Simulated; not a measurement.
# λ, α²F and ρ(T) of CmPd3 (Pm-3m), part 2 of 4

The plan: relax CmPd3 (Pm-3m), check its phonons, and, if the lattice is stable, compute its Eliashberg function and ρ(T).

DFT PBE, scalar-relativistic, plane waves, PAW.

So far: The structure; Single point at the fixed cell; Ground state at the measured cell.

In doubt: an open 5f shell, unless half filled, can sit in one of many states, so energies may not be the lowest and differences between runs may mislead.

## Step 4: Phonons by linear response: q 2×2×2, k 4×4×4

Before any scattering is computed, the phonons show whether the structure is a minimum.

Contents of input.yaml:

```yaml
crystal:
  lattice:
    - [4.147, 0.0, 0.0]
    - [0.0, 4.147, 0.0]
    - [0.0, 0.0, 4.147]
  atoms:
    - { symbol: Cm, position: [0.0, 0.0, 0.0], spin: 7.31 }
    - { symbol: Pd, position: [0.0, 0.5, 0.5] }
    - { symbol: Pd, position: [0.5, 0.0, 0.5] }
    - { symbol: Pd, position: [0.5, 0.5, 0.0] }
kpoints:
  mp_grid: { grid: [4, 4, 4] }
hamiltonian:
  xc: pbe
scf:
  occupations: { method: gaussian, width: 0.15 }
output:
  eigenvalues: true
  populations: true
magnetization:
  spin_polarized: true
phonons:
  method: dfpt
  qmesh: [2, 2, 2]
  temperatures: { t_max: 400, t_step: 50 }
  qpath:
    path:
      - [[0.0, 0.0, 0.0], [0.0, 0.5, 0.0], [0.5, 0.5, 0.0], [0.0, 0.0, 0.0], [0.5, 0.5, 0.5], [0.0, 0.5, 0.0]]
      - [[0.5, 0.5, 0.5], [0.5, 0.5, 0.0]]
    npoints: 10
  masses: [{ species: Cm, mass: 247.07 }]
```

Launch:

```bash
> dft run input.yaml --threads 8 --pin off --max-ram 20480MiB --backend cpu --events-out ev --progress --plain --runs-dir out
```

Numbers of over 12 decimals in the logs are rounded to 6 here.

The log of the run:

```text
[...]
Crystal: 4 atoms, lattice volume = 71.318 Å³
Basis set: ecut = 420 eV, 1365 PW (Γ), exchange–correlation on 60×60×60 points (8 copies of the dense FFT grid, shifted against one another)
Bands: 48, of which v1, the nominal top of the filled ones, is band 36 counted from 1 (35 counted from 0)
Symmetry: 48 space group operations
[...]
k-points: 10 of 64
[...]
Starting moments: Σ|m| = 7.31 μB on 1 of 4 sites
[...]
SCF 1 converged in 12 iterations: F = -37115.997081 eV  dr2 = 3.58e-9
[...]
a single point of the input's cell can leave the moments in the input for a lower state (scf.lower_state_search): this run first made a single point of its cell. This run's own SCFs start from the density of the state that the single point found, with the moments in the input. The single point stayed on the moments in the input.
[...]
Stability of the state it starts from, as read at its close in the collinear treatment: not read negative (Ritz values of 1 − χ₀K, real part plus size of imaginary part, from 0.67 to 1.0, by its mixing steps under the symmetry group of the SCF that read it); its run was given moments
Starting moments: Σ|m| = 7.31 μB on 1 of 4 sites; this step starts from the density that it was given
iter 1 solved again at ethr=3.94e-9 eV; its pass at ethr=3.10e-3 eV (dr2=2.84e-6 eV) is discarded
SCF iter   1: F=—  HF=-37115.997082 eV  |F-HF|=—  |Δ(HF+E_count)|=         —  Δρ=9.12e-7 (↑7.84e-7 ↓9.12e-7)  dr2=2.01e-9  dr2_m=9.16e-11  M=6.988 μB ∫|m|=7.000 μB  β_m=0.65  ethr=3.94e-9  ⟨swp⟩=4.2  Hψ=6451  notcnv=0
[...]
spin=Collinear: Resta preconditioning applied to the charge; magnetization (m = ρ↑ − ρ↓) channel mixes plain (no charge-response kernel on spin).
SCF iter   2: F=—  HF=-37115.997081 eV  |F-HF|=—  |Δ(HF+E_count)|=   1.13e-6  Δρ=4.71e-7 (↑4.39e-7 ↓4.71e-7)  dr2=6.29e-10  dr2_m=4.90e-11  M=6.988 μB ∫|m|=7.000 μB  β_m=0.62  ethr=2.80e-12  ⟨swp⟩=2.8  Hψ=1706  notcnv=0
[...]
SCF iter   6: F=-37115.997081 eV  HF=-37115.997081 eV  |F-HF|=1.46e-11  |Δ(HF+E_count)|=  7.28e-12  Δρ=2.70e-8 (↑1.90e-8 ↓2.70e-8)  dr2=1.47e-12  dr2_m=4.82e-14  M=6.988 μB ∫|m|=7.000 μB  ethr=1.00e-12  ⟨swp⟩=3.0  Hψ=3163  notcnv=0
SCF 2 converged in 6 iterations: F = -37115.997081 eV  dr2 = 1.47e-12
[...]
SCF iter   2: F=-37115.997081 eV  HF=-37115.997081 eV  |F-HF|=7.28e-12  |Δ(HF+E_count)|=   6.68e-7  Δρ=7.04e-8 (↑5.14e-8 ↓7.04e-8)  dr2=9.41e-12  dr2_m=1.16e-13  M=6.988 μB ∫|m|=7.000 μB  ethr=1.00e-12  ⟨swp⟩=3.3  Hψ=3734  notcnv=0
SCF 3 converged in 2 iterations: F = -37115.997081 eV  dr2 = 9.41e-12
phonons: the bands overlap, so this run is a metal and interpolates without the dipole-dipole term. If the crystal is really an insulator or semiconductor, its LO-TO splitting is missing
NSCF: frozen V_eff on 10 k-points
WARN: eigensolver did not converge (σ=↑ k=0): 1 band(s) unlocked after 20 sweeps at ethr=1.56e-12 eV (storage-precision floor; scheduled 1.00e-12 eV) (lowest unlocked band 47, counted from 0; max residual 4.05e-5 eV among the unlocked bands, 4.05e-5 eV over every band; other slots of this pass that fall short are told together in one closing line; warning suppressed until the next SCF loop or pass starts)
WARN: eigensolver did not converge in 4 slots of this pass, the one above among them; of largest residual over every band (σ=↑ k=0): 1 band(s) unlocked (lowest unlocked band 47, counted from 0; max residual 4.05e-5 eV among the unlocked bands, 4.05e-5 eV over every band); of lowest unlocked band (σ=↑ k=0): band 47
[...]
DFPT response loops at q = (0, 0, 0) (fractional): preconditioner auto → Kerker (q_TF=auto, 2.733 Å⁻¹) (partly filled bands, converged f_vac=0.000); β = 1.00, the filter's whole step (`scf.mixing.beta` (0.30) is not read by the response loops under this deck's `scf.mixing.preconditioner`; to damp them name `kerker` or `kerker_dos`, under which they read `scf.mixing.beta`, and type it under 1.00, their step now; both keys bind the ground state too); Broyden in place of MSR1
[...]
SCF converged after 6 iterations
Magnetization: 6.9879 μB (39.4940 up, 32.5060 down)
Absolute magnetization: 7.0002 μB (∫|ρ↑−ρ↓|, with the PAW one-centre terms)
[...]
Per-site moments (μB) at R_I (Å): [(6.642320, 1.209603), (0.039220, 1.209603), (0.039220, 1.209603), (0.039220, 1.209603)]
Free energy (F): -37115.997081 eV
[...]
Internal energy: -37115.982884 eV  (E = F + TS)
E sigma→0 (E₀):  -37115.989982 eV
Entropy (-TS):   -0.014197 eV (-3.549 meV/atom)
Fermi energy:    18.935715 eV
[...]
--- Band table (eV; the first three rows and the last of 20) ---
  k-point 0 ↑: bands = [... 32 lower, 16.6443, 17.5690, 17.5690, 18.0366, 18.4789, 18.4789, 18.4789, 22.2256, ... 8 higher]
  k-point 1 ↑: bands = [... 32 lower, 17.0392, 17.3400, 17.7213, 17.7275, 17.7275, 17.8328, 18.4799, 19.6211, ... 8 higher]
  k-point 2 ↑: bands = [... 32 lower, 17.0056, 17.1606, 17.4197, 17.5746, 17.5746, 17.6610, 18.0102, 18.4808, ... 8 higher]
  k-point 9 ↓: bands = [... 32 lower, 20.1883, 20.1883, 20.1883, 20.4693, 20.4693, 20.4693, 21.2321, 21.4637, ... 8 higher]
--- Phonons (Γ-DFPT): 3 representative perturbations + reference (Σ response iterations 9) ---
  ASR residual: 1.509e-4 → 0.000e0 eV/Å²; symmetrization residual: 5.035e-5 eV/Å²
  ASR residual per site (eV/Å²): 7.72e-5 1.51e-4 1.51e-4 1.51e-4
  Γ frequencies (cm⁻¹): 0.00 0.00 0.00 93.31 93.31 93.31 123.27 123.27 123.27 153.45 153.45 153.45
--- Phonons (arbitrary-q DFPT): 4 irreducible q on the 2×2×2 mesh ---
  q = [0.0000, 0.0000, 0.0000] (star 1, of the zone-centre solve; hermiticity 1.56e-5, symmetrization 6.19e-12): -0.00 0.00 0.00 93.31 93.31 93.31 123.27 123.27 123.27 153.45 153.45 153.45
  q = [0.0000, 0.0000, -0.5000] (star 3, 7 solved perturbations in 90 linear systems a pass and spin channel, the states on 27 of 64 k-point pairs; hermiticity 6.95e-7, symmetrization 1.32e-12): 66.15 66.15 85.69 85.69 106.81 116.18 117.87 131.43 131.43 134.49 136.52 136.52
[...]
sum rule: each row above includes the acoustic sum rule's correction from the zone centre's row sums; it moved no ω² by more than (0.62 cm⁻¹)²
  mesh force constants: q→R imaginary residual 1.34e-17; ASR residual 1.509e-4 → 0.000e0 eV/Å²; symmetrization residual 7.105e-15 eV/Å²
  interpolated dispersion: 62 rows × 12 modes
  density of states and harmonic sums: on the 16×16×16 q-mesh, interpolated from the force constants of a 2×2×2 supercell (no non-analytic term)
  largest difference from the sums on the solved wave vectors: F 2.55e-2 eV, S 9.61e-5 and C_V 3.23e-5 eV/K
  zero-point energy: 0.080136 eV/cell   skipped modes (ω ≤ 0): 3   left out of the sums: 6.10e-5 of the cell's modes: C_V's classical limit lies that fraction below 3 k_B per atom; for a crystal, a wire or a layer, F and S can be off by more, and a phonons.interpolated_qmesh denser along its periods is the remedy for the sampling
--- Löwdin populations: 4 sites ---
  site symbol       q [e]    m [muB]
     0     Cm     19.2809     6.9103
     1     Pd     17.3414     0.0319
     2     Pd     17.3414     0.0319
     3     Pd     17.3414     0.0319
  spilling = 0.009651 (of n_electrons = 72.000000)
```

The job ended after 23 s (8 threads of Intel Xeon 6975P-C (Granite Rapids), shared host; peak memory 1.5 GiB; 2.3 min of CPU time).

This step gave:

- magnetization: 6.988 μB
- absolute magnetization: 7.000 μB
- site moments: 6.642, 0.03922, 0.03922, 0.03922 μB
- zero-point energy: 0.08014 eV/cell
- share of imaginary modes in the plain interpolation between solved wavevectors: 0
- highest frequency, solved or plainly interpolated: 160.4 cm⁻¹
- Debye temperature (second moment): 208 K

Solved on the 2×2×2 mesh alone; all other wavevectors are interpolated. The phonon branches at the labelled points (cm⁻¹):

| point | branch 1 | branch 2 | branch 3 | branch 4 | branch 9 | branch 10 | branch 11 | branch 12 |
| --- | --- | --- | --- | --- | --- | --- | --- | --- |
| Γ | 0 | 0 | 0 | 93 | 123 | 154 | 154 | 154 |
| halfway | 41 | 41 | 73 | 94 | 124 | 148 | 148 | 149 |
| X | 66 | 66 | 86 | 86 | 131 | 134 | 136 | 136 |
| halfway | 72 | 75 | 76 | 94 | 130 | 135 | 140 | 145 |
| M | 68 | 78 | 78 | 88 | 136 | 138 | 138 | 151 |
| halfway | 54 | 57 | 89 | 90 | 132 | 142 | 145 | 149 |
| Γ | 0 | 0 | 0 | 93 | 123 | 154 | 154 | 154 |
| halfway | 60 | 60 | 86 | 86 | 121 | 149 | 149 | 150 |
| R | 59 | 59 | 59 | 65 | 158 | 160 | 160 | 160 |
| halfway | 67 | 75 | 78 | 81 | 138 | 146 | 151 | 151 |
| X | 66 | 66 | 86 | 86 | 131 | 134 | 136 | 136 |
| jump to R | 59 | 59 | 59 | 65 | 158 | 160 | 160 | 160 |
| halfway | 67 | 70 | 70 | 74 | 150 | 152 | 152 | 156 |
| M | 68 | 78 | 78 | 88 | 136 | 138 | 138 | 151 |

Lowest modes at the softest wavevector of the mesh. Modes at q = (0.500, 0.500, 0.500), with each element's share of the kinetic energy:

| mode | frequency (cm⁻¹) | Cm % | Pd % |
| --- | --- | --- | --- |
| 1 | 58.6 | 81 | 19 |
| 2 | 58.6 | 81 | 19 |
| 3 | 58.6 | 81 | 19 |
| 4 | 65.3 | 0 | 100 |
| 5 | 65.3 | 0 | 100 |
| 6 | 96.7 | 0 | 100 |

Displacements in mode 1 (58.6 cm⁻¹), the largest set to 1, in the home cell:
```
Cm1 0.00 0.75 1.00
Pd2 0.00 0.52 0.39
Pd3 0.52 0.00 0.00
Pd4 0.39 0.00 0.00
```

Displacements in mode 6 (96.7 cm⁻¹), the largest set to 1, in the home cell:
```
Cm1  0.00  0.00  0.00
Pd2  0.00 -0.38  0.67
Pd3  0.38  0.00 -1.00
Pd4 -0.67  1.00  0.00
```

Among the solved wavevectors the lowest mode, translations apart, is 58.6 cm⁻¹, so these are real on this k mesh.

## Step 5: Coupling and resistivity: q 2×2×2, k 4×4×4, scattering 8×8×8

A first run on coarse meshes.

Changes to input.yaml since step 4:

```diff
@@ -30,2 +30,6 @@
     npoints: 10
+  electrical_resistivity:
+    mesh: [8, 8, 8]
+    temperatures: [20.0, 50.0, 77.0, 100.0, 150.0, 200.0, 300.0, 400.0]
+  electron_occupations: "off"
   masses: [{ species: Cm, mass: 247.07 }]
```

The log of the run:

```text
[...]
Crystal: 4 atoms, lattice volume = 71.318 Å³
Basis set: ecut = 420 eV, 1365 PW (Γ), exchange–correlation on 60×60×60 points (8 copies of the dense FFT grid, shifted against one another)
Bands: 48, of which v1, the nominal top of the filled ones, is band 36 counted from 1 (35 counted from 0)
Symmetry: 48 space group operations
[...]
k-points: 10 of 64
[...]
Starting moments: Σ|m| = 7.31 μB on 1 of 4 sites
[...]
SCF 1 converged in 12 iterations: F = -37115.997081 eV  dr2 = 3.58e-9
[...]
SCF iter   6: F=-37115.997081 eV  HF=-37115.997081 eV  |F-HF|=1.46e-11  |Δ(HF+E_count)|=  7.28e-12  Δρ=2.70e-8 (↑1.90e-8 ↓2.70e-8)  dr2=1.47e-12  dr2_m=4.82e-14  M=6.988 μB ∫|m|=7.000 μB  ethr=1.00e-12  ⟨swp⟩=3.0  Hψ=3163  notcnv=0
SCF 2 converged in 6 iterations: F = -37115.997081 eV  dr2 = 1.47e-12
[...]
SCF iter   2: F=-37115.997081 eV  HF=-37115.997081 eV  |F-HF|=7.28e-12  |Δ(HF+E_count)|=   6.68e-7  Δρ=7.04e-8 (↑5.14e-8 ↓7.04e-8)  dr2=9.41e-12  dr2_m=1.16e-13  M=6.988 μB ∫|m|=7.000 μB  ethr=1.00e-12  ⟨swp⟩=3.3  Hψ=3734  notcnv=0
SCF 3 converged in 2 iterations: F = -37115.997081 eV  dr2 = 9.41e-12
[...]
SCF iter   6: F=-37115.997081 eV  HF=-37115.997081 eV  |F-HF|=7.28e-12  |Δ(HF+E_count)|=  7.28e-12  Δρ=2.70e-8 (↑1.89e-8 ↓2.70e-8)  dr2=1.44e-12  dr2_m=5.21e-14  M=6.988 μB ∫|m|=7.000 μB  ethr=1.00e-12  ⟨swp⟩=1.1  Hψ=2020  notcnv=0
SCF 4 converged in 6 iterations: F = -37115.997081 eV  dr2 = 1.44e-12
[...]
SCF converged after 6 iterations
Magnetization: 6.9879 μB (39.4940 up, 32.5060 down)
Absolute magnetization: 7.0002 μB (∫|ρ↑−ρ↓|, with the PAW one-centre terms)
[...]
Per-site moments (μB) at R_I (Å): [(6.642320, 1.209603), (0.039220, 1.209603), (0.039220, 1.209603), (0.039220, 1.209603)]
Free energy (F): -37115.997081 eV
[...]
Internal energy: -37115.982884 eV  (E = F + TS)
E sigma→0 (E₀):  -37115.989982 eV
Entropy (-TS):   -0.014197 eV (-3.549 meV/atom)
Fermi energy:    18.935715 eV
[...]
--- Band table (eV; the first three rows and the last of 20) ---
  k-point 0 ↑: bands = [... 32 lower, 16.6443, 17.5690, 17.5690, 18.0366, 18.4789, 18.4789, 18.4789, 22.2256, ... 8 higher]
  k-point 1 ↑: bands = [... 32 lower, 17.0392, 17.3400, 17.7213, 17.7275, 17.7275, 17.8328, 18.4799, 19.6211, ... 8 higher]
  k-point 2 ↑: bands = [... 32 lower, 17.0056, 17.1606, 17.4197, 17.5746, 17.5746, 17.6610, 18.0102, 18.4808, ... 8 higher]
  k-point 9 ↓: bands = [... 32 lower, 20.1883, 20.1883, 20.1883, 20.4693, 20.4693, 20.4693, 21.2321, 21.4637, ... 8 higher]
[...]
ASR residual: 3.671e-5 → 0.000e0 eV/Å²; symmetrization residual: 2.492e-7 eV/Å²
  ASR residual per site (eV/Å²): 3.67e-5 3.37e-5 3.37e-5 3.37e-5
[...]
--- Phonons (arbitrary-q DFPT): 4 irreducible q on the 2×2×2 mesh ---
[...]
interpolated dispersion: 62 rows × 12 modes
[...]
--- Electrical resistivity: potentials and phonons of a 2×2×2 supercell ---
  scattering by harmonic phonons alone, with no dipole-dipole term; scattering by other electrons, impurities, surfaces and spin disorder is left out, and so is spin–orbit coupling
  the resistivity is that of a variational response, whose dependence on the energy is improved iteratively
  at the Fermi level of each mesh (of a tensor a third of its trace):
           mesh   spin    states/(eV spin)  plasma energy (eV)         λ      λ_tr    ħω_log (meV)
          8×8×8     up              0.6359              3.1828    0.1249    0.1321          11.973
          8×8×8   down              0.5503              2.9463    0.1014    0.1139          11.621
          4×4×4     up              0.5724              3.1061    0.1298    0.1363          11.734
          4×4×4   down              0.4836              2.8926    0.0913    0.1017          11.538
  resistivity on the deck's mesh, µΩ·cm:
     T (K)       trace/3  mesh converged            xx            yy            zz    lowest order   relaxation time
     20.00     2.4421e-2             yes     2.4421e-2     2.4421e-2     2.4421e-2       4.3191e-2         2.6144e-2
     50.00     5.8600e-1             yes     5.8600e-1     5.8600e-1     5.8600e-1       6.9212e-1         5.6500e-1
     77.00      1.4015e0             yes      1.4015e0      1.4015e0      1.4015e0        1.5058e0          1.3194e0
    100.00      2.1028e0             yes      2.1028e0      2.1028e0      2.1028e0        2.2068e0          1.9667e0
    150.00      3.5682e0             yes      3.5682e0      3.5682e0      3.5682e0        3.7562e0          3.3247e0
    200.00      5.0026e0             yes      5.0026e0      5.0026e0      5.0026e0        5.3663e0          4.6593e0
    300.00      7.8467e0              no      7.8467e0      7.8467e0      7.8467e0        8.7041e0          7.3110e0
    400.00      1.0670e1              no      1.0670e1      1.0670e1      1.0670e1        1.2099e1          9.9470e0
  mean free path at 20 K (of a tensor a third of its trace): 9145 nm by what each carries, 7340 by the Fermi surface alone
  Hall coefficient in a weak field at 20 K (a third of the trace): 1.760e-10 m³/C (how far it moves between the two finest meshes is not known); by each state's relaxation time: 1.378e-10 m³/C; by a constant relaxation time: 1.143e-10 m³/C
[...]
the resistivity times a path that all electrons share, by the Fermi surface of the deck's mesh alone (a third of the trace): 1.792e-15 Ω·m²
  not converged in the mesh (λ; λ_tr; the resistivity at 300 K by 2.51 %; the resistivity at 400 K by 3.05 %): between neighbouring meshes, the two finest first, λ moves by 9.89 %, λ_tr by 10.73 % and the resistivity by up to 3.05 %; an estimate, no bound, puts it up to 6.6e-7 % above the Boltzmann equation's exact value after up to 4 iterations (at most 30 are made, fewer where the estimate is under 1.0e-6 % of each spin channel's own resistivity)
  vibrations of 8 cells: unjudged by the run; compare a larger repeat
  the changes of the potential over all sites missed a rigid shift's by 0.00 % (the site terms' by 0.04 %)
  between the force constants' wavevectors the phonons are obtained by Fourier interpolation alone: phonons.electron_occupations is off
--- Löwdin populations: 4 sites ---
  site symbol       q [e]    m [muB]
     0     Cm     19.2809     6.9103
     1     Pd     17.3414     0.0319
     2     Pd     17.3414     0.0319
     3     Pd     17.3414     0.0319
  spilling = 0.009651 (of n_electrons = 72.000000)
```

Wall time 43 s (8 threads); peak memory 1.6 GiB; 4.3 min of CPU time.

This step gave:

* resistivity at 300 K: 7.847 μΩ cm
* resistivity times mean free path: 17.92, 17.92, 17.92 × 10⁻¹⁶ Ω m² (xx, yy, zz)
* coupling constant λ, spin up: 0.1249
* coupling constant λ, spin down: 0.1014
* log mean phonon energy ħω_log, spin up: 11.97 meV
* log mean phonon energy ħω_log, spin down: 11.62 meV
* density of states at the Fermi level, spin up: 0.6359 states/eV a spin and cell
* density of states at the Fermi level, spin down: 0.5503 states/eV a spin and cell
* transport coupling constant λ_tr, spin up: 0.1321, 0.1321, 0.1321 (xx, yy, zz)
* transport coupling constant λ_tr, spin down: 0.1139, 0.1139, 0.1139 (xx, yy, zz)
* Drude plasma energy, spin up: 3.183, 3.183, 3.183 eV (xx, yy, zz)
* Drude plasma energy, spin down: 2.946, 2.946, 2.946 eV (xx, yy, zz)

Phonon-limited, linearised Boltzmann equation on a 8x8x8 mesh. The resistivity, along x by temperature:

| temperature (K) | resistivity, along x (μΩ cm) |
| --- | --- |
| 20 | 0.0244 |
| 50 | 0.586 |
| 77 | 1.40 |
| 100 | 2.10 |
| 150 | 3.57 |
| 200 | 5.00 |
| 300 | 7.85 |
| 400 | 10.7 |

Some states were left unconverged by the eigensolver. By its own test the run is not converged in the mesh. λ = 0.114 and 7.85 μΩ cm at 300 K. By the run's own test λ of one spin channel moves by 10 % between its two finest scattering meshes.

(Part 2 of 4 ends here.)

[Logs are printed without paths, hosts, clocks, repeated set-up lines and the standing remarks that a program may print on its own settings, such as how far it seeks lower states.]

[Hosts, paths, dates, database ids (printed as entryN), source tags and the programs' standing remarks are cut or masked in the printed files.]
